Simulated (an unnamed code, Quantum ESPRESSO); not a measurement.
# Biaxial stiffness of a 2H-MoSSe monolayer and its energy at 3 % compression, from four total energies

A MoSSe monolayer grown or clamped on a substrate is often strained equally along both in-plane directions. Its biaxial stiffness sets the stress it then carries, and the third-order term tells how differently it resists stretching and compression. Both can be drawn from total energies at strains of −1.5, 0, 1.5 and 3 %. The test is to predict the energy at −3 %, which lies outside the fitted range on the compressed side.

## From elastic energy to a cubic law

For a flat sheet without shear, the quadratic elastic energy per unstrained area is

$$u=\tfrac12 C_{11}\varepsilon_1^2+C_{12}\varepsilon_1\varepsilon_2+\tfrac12 C_{22}\varepsilon_2^2 .$$

Hexagonal symmetry makes $C_{22}=C_{11}$. With $\varepsilon_1=\varepsilon_2=\varepsilon$,

$$u=(C_{11}+C_{12})\,\varepsilon^2=K\varepsilon^2 .$$

If the unstrained cell already carries a small biaxial stress $\sigma_0$, the stress along each axis is $\sigma=\sigma_0+K\varepsilon$ to first order. Both axes do work, so for a cell of area $A$

$$\Delta E=2A\int_0^{\varepsilon}(\sigma_0+K\varepsilon')\,d\varepsilon'=2A\sigma_0\,\varepsilon+AK\varepsilon^2 .$$

The first correction to linear elasticity adds a cubic term:

$$\Delta E=a\varepsilon+b\varepsilon^2+c\varepsilon^3,\qquad \sigma_0=\frac{a}{2A},\qquad K=\frac{b}{A}.$$

Terms of fourth order and above are dropped here. Near the unstrained cell the minimum follows from $a+2b\varepsilon_0=0$, where the cubic term is negligible.

Division by the strain gives $Y=\Delta E/\varepsilon=a+b\varepsilon+c\varepsilon^2$. At strains $\pm h$,

$$b=\frac{Y_+-Y_-}{2h},\qquad a_2\equiv\frac{Y_++Y_-}{2}=a+ch^2 .$$

At the outer strain $\epsilon_4$, $Y_4=a+b\epsilon_4+c\epsilon_4^2$. Replacing $a$ by $a_2-ch^2$ leaves

$$c=\frac{Y_4-a_2-b\epsilon_4}{\epsilon_4^2-h^2}.$$

The parabola through the three middle energies has the coefficients $a_2$ and $b$. The cubic law has $a$, $b$ and $c$.

| quantity | symbol | value | unit | origin |
| --- | --- | --- | --- | --- |
| area of the unstrained cell | $A$ | 9.155 | Å² | computed [1] |
| strain step | $h$ | 1.5 | % | setting of the series |
| strain of the outer fitted row | $\epsilon_4$ | 3 | % | setting of the series |
| strain of the withheld run | $\epsilon^*$ | −3 | % | setting of the series |
| energy of the cell at −1.5 % less that at zero strain | $E_-$ | 23.31 | meV | computed [2] |
| energy of the cell at 1.5 % less that at zero strain | $E_+$ | 24.33 | meV | computed [2] |
| energy of the cell at 3 % less that at zero strain | $E_4$ | 90.84 | meV | computed [2] |

[1] Computed: unnamed code, plane-wave DFT, PBE, unnamed-code PAW.

[2] Computed: Quantum ESPRESSO 7.5, plane-wave DFT, PBE, GBRV ultrasoft pseudopotentials.

Constants: $e$ = 1.6022×10⁻¹⁹ C.

## The coefficients

With strain in per cent, the three quotients are

$$Y_-=\frac{23.31}{-1.500}=-15.54,\quad Y_+=\frac{24.33}{1.500}=16.22,\quad Y_4=\frac{90.84}{3.000}=30.28\ \text{meV per \%}.$$

Their slope and mean over the middle pair are

$$b=\frac{16.22-(-15.54)}{2\times1.500}=10.59\ \text{meV per \%}^2,$$

$$a_2=\frac{16.22+(-15.54)}{2}=0.3400\ \text{meV per \%}.$$

The outer energy then fixes the cubic coefficient:

$$c=\frac{30.28-0.3400-10.59\times3.000}{3.000^2-1.500^2}=\frac{-1.830}{6.750}=-0.271\ \text{meV per \%}^3,$$

and with it the linear one:

$$a=0.3400-(-0.271)\times1.500^2=0.9498\ \text{meV per \%}.$$

## Stiffness, residual stress and third-order constant

Changing from per cent to pure strain multiplies $b$ by $10^4$. Changing meV to joules and Å² to m² gives

$$K=\frac{10.59\times10^{-3}\times10^4}{9.155}\times(1.6022\times10^{-19})\times10^{20}=185.3\ \text{N/m}.$$

The strain of least energy is

$$\epsilon_0=-\frac{0.9498}{2\times10.59}=-0.045\ \%.$$

The unstrained cell is therefore slightly too large for this calculation and is under tension. Since $\sigma_0=a/2A=-K\epsilon_0$, the residual stress is roughly 0.08 N/m.

In pure strain, the third-order constant relative to the stiffness is

$$\frac{100c}{b}=\frac{100\times(-0.271)}{10.59}=-2.56 .$$

Apart from the small linear term, $\Delta E\approx AK\varepsilon^2(1-2.56\,\varepsilon)$. The negative sign means that compression costs more than equal stretching. This constant describes equal biaxial strain only. It combines the separate third-order elastic constants of the monolayer with a contribution from the difference between linear and finite strain.

## The energy at −3 %

The parabola predicts

$$E^*_2=0.3400\times(-3.000)+10.59\times(-3.000)^2=94.29\ \text{meV}.$$

The cubic law predicts

$$E^*_3=0.9498\times(-3.000)+10.59\times(-3.000)^2+(-0.271)\times(-3.000)^3$$

$$E^*_3=-2.849+95.31+7.317=99.78\ \text{meV}.$$

## How far these values can be trusted

Odd terms cancel in the sum of the energies at $\pm3\ \%$, so the cubic prediction equals $2b\epsilon^{*2}-E_4$. Because $\epsilon^*=-2h$, this is also $4(E_++E_-)-E_4$. An error in either middle energy is thus multiplied by four. Rounding contributes about 0.1 meV at most; numerical noise of 0.1 meV in a middle energy would contribute 0.4 meV.

A neglected term $d\varepsilon^4$ changes the fitted $b$ to $b+dh^2$, and the prediction then misses by

$$2d\,\epsilon^{*2}(\epsilon^{*2}-h^2).$$

A rough size for $d$ comes from a Morse-shaped energy, whose expansion is proportional to $\varepsilon^2-\alpha\varepsilon^3+\tfrac{7}{12}\alpha^2\varepsilon^4$. Matching $\alpha$ to $-c/b$ gives $d$ near 0.004 meV per %⁴, so the full calculation should lie about 0.5 meV above the cubic prediction. The Morse shape is only an analogy for this sheet, so the shift enters the error bar and not the value.

For the stiffness, the treatment of the S and Se heights matters more than the fit. Holding them fixed under strain gives a larger stiffness than letting them relax, because relaxation can only lower the energy of the strained cell. Here they were held. The error bar below assumes the same treatment in the reference and allows for a moderate change of stiffness with the level of calculation. In a parabola fitted to five strains placed symmetrically about zero, the cubic term drops out of the stiffness, and the quartic term estimated above changes it by less than one per cent.

## Committed values

- **Energy at −3 %, cubic law:** 99.78 meV, with an error bar of ±1 meV for the quartic term and numerical noise. The full calculation is more likely to lie above this value than below it.
- **Energy at −3 %, parabola:** 94.29 meV, with an error bar of ±7 meV. The missing cubic term alone should make this value 5.49 meV too low.
- **Biaxial stiffness:** 185.3 N/m, with an error bar of ±15 N/m, chiefly for the change of level. A reference with relaxed heights, set against held heights here, could fall below this range.

## Against the withheld run

| quantity | this estimate | held against | unit | estimate less reference |
| --- | --- | --- | --- | --- |
| energy at −3 %, cubic law | 99.78 | 100.0 (a) | meV | −0.22 (−0.2 %) |
| energy at −3 %, parabola | 94.29 | 100.0 (a) | meV | −5.7 (−5.7 %) |
| stiffness, against a parabola fitted to five strains at another level | 185.3 | 186.2 (b) | N/m | −0.90 (−0.5 %) |

(a) Full calculation of the withheld strain, by Quantum ESPRESSO 7.5, plane-wave DFT, PBE, GBRV ultrasoft pseudopotentials.

(b) Full calculation: Quantum ESPRESSO 7.5, plane-wave DFT, PBE, SSSP efficiency pseudopotentials.

All three bars held, but only the cubic one was a real test. The cubic law misses by 0.22 meV, low as expected. A positive quartic term would do this, at somewhat over half the size guessed from the Morse shape once rounding is removed. Noise of 0.1 meV in one middle energy could do it too, but the same strains computed with the other pseudopotentials give a miss of the same sign, which supports a positive quartic term.

The parabola's bar held only because it was widened to cover an error already known. Of its 5.7 meV miss, 5.49 meV is the missing cubic term. As a prediction on the compressed side the parabola fails.

The stiffness bar was far too wide for this reference, which shares the functional, the cell and the atomic heights and differs mainly in its pseudopotentials. A quartic term of the size suggested above adds $d\varepsilon^2$, about 0.02 meV per %², to the apparent $b$ at the outer strains. A parabola through all five strains with the pseudopotentials used here shows the effect: its stiffness is about 0.2 % above the present one. The rest of the 0.5 % difference comes with the change of pseudopotentials and their settings. The agreement shows that the fit is sound, not that a real sheet has this stiffness.

## What the stiffness describes

The heights were held in every run. The opening asked about a sheet on a substrate, whose atoms are free to shift in height as it is strained. For that sheet 185.3 N/m is too high, and the stress calculated from it is too high as well. It is an upper bound at this level of calculation, not the stiffness to use for a relaxed layer. The third-order constant also belongs to held heights.

Nor does that constant consist of third-order elastic constants alone. These are defined with the finite strain $\eta=\varepsilon+\tfrac12\varepsilon^2$, and $K\eta^2=K(\varepsilon^2+\varepsilon^3+\dots)$ already contributes $+1$ to the ratio. The third-order elastic constants must therefore supply about −3.6 of the total −2.56.

The residual stress is no property of MoSSe either. The cell was relaxed with another code and other atomic data, and the stress records mainly the mismatch between the two calculations. The stress that the first one reports for its relaxed cell is far smaller.

Finally, the energy at −3 % is that of a sheet kept flat. A free monolayer would buckle under far less compression, so the cubic law applies on that side only where a support prevents it.

Measured cost of this study's runs, whether or not they are used above (PBE, MoSeS, k-mesh 12×12×1), on shared hosts:

| program | run | atoms | cutoff | hardware | wall time |
| --- | --- | --- | --- | --- | --- |
| unnamed code | cell relaxation | 3 | 420 eV | 2 threads of Arm Neoverse V1 | 21 s |
